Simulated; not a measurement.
System: MoSSe/MoSSe (bilayer of trigonal-prismatic sheets).

The cell holds 6 atoms: 2 Mo, 2 S and 2 Se. Its edges and angles: a = 3.214 Å, b = 3.214 Å, c = 42.100 Å, α = 90.0°, β = 90.0°, γ = 120.0°. Regions: layer 1 (MoSSe), 3 atoms (1 Mo, 1 S and 1 Se); layer 2 (MoSSe), 3 atoms (1 Mo, 1 S and 1 Se). Vacuum lies along c.

```xyz
6
Lattice="3.2142 0.0000 0.0000 -1.6071 2.7836 0.0000 0.0000 0.0000 42.1000" Properties=species:S:1:pos:R:3
Mo    0.0000    1.8557   18.0318
S     1.6071    0.9279   19.5649
Se    1.6071    0.9279   16.3226
Mo    1.6071    0.9279   24.2432
S     0.0000    1.8557   25.7774
Se    0.0000    1.8557   22.5346
```

The structure was relaxed with PBE-D3(BJ). The runs that relaxed it are not among those shown.

Gaps computed with an electronic-structure code without a self-energy: PBE 0.87 eV and PBE+SOC 0.85 eV.

**Question.** What gap should G0W0 on PBE give (6×6×1 mesh, 555 empty bands, screening to 75 eV, PAW set soft_1 files)?

About 1.34 eV: on its mesh the run moves the gap from 0.87 eV by +0.47 eV. Bands and cutoff are finite, so the gap is not at the basis limit. The miss can reach some tenths of an eV and take either sign; the mesh is an error of its own. The mesh in the plane is coarse for a sheet; gap and any exciton binding can still move on denser ones. The many-body steps are scalar-relativistic: spin-orbit coupling is not in them.

Measured cost of the runs behind these results (MoSeS, 6 atoms, cutoff 420 eV), all on 4 threads of Intel Xeon Platinum 8375C at 2.90GHz (Ice Lake), shared host:

| run | level | k-mesh | empty bands | screening cutoff | frequencies | wall time |
| --- | --- | --- | --- | --- | --- | --- |
| SCF and bands | PBE | 9×9×1 | – | – | – | 11 s |
| G0W0 | PBE | 6×6×1 | 555 | 75 eV | contour deformation | 9 min |
| SCF and bands | PBE, spin-orbit | 9×9×1 | – | – | – | 51 s |

[Paths, hosts, dates, memory and timing lines, banners, echoed tables and standing remarks are left out of the program output.]

[Logs are printed without paths, hosts, clocks, repeated set-up lines and the standing remarks that a program may print on its own settings, such as how far it seeks lower states.]

[Runs of the session that timed out or met a known fault of the program may be left out.]

[Cells called generated may have been cut or substituted from an entry of the Crystallography Open Database or the Materials Project.]

[Hosts, paths, dates, database ids (printed as entryN), source tags and the programs' standing remarks are cut or masked in the printed files.]
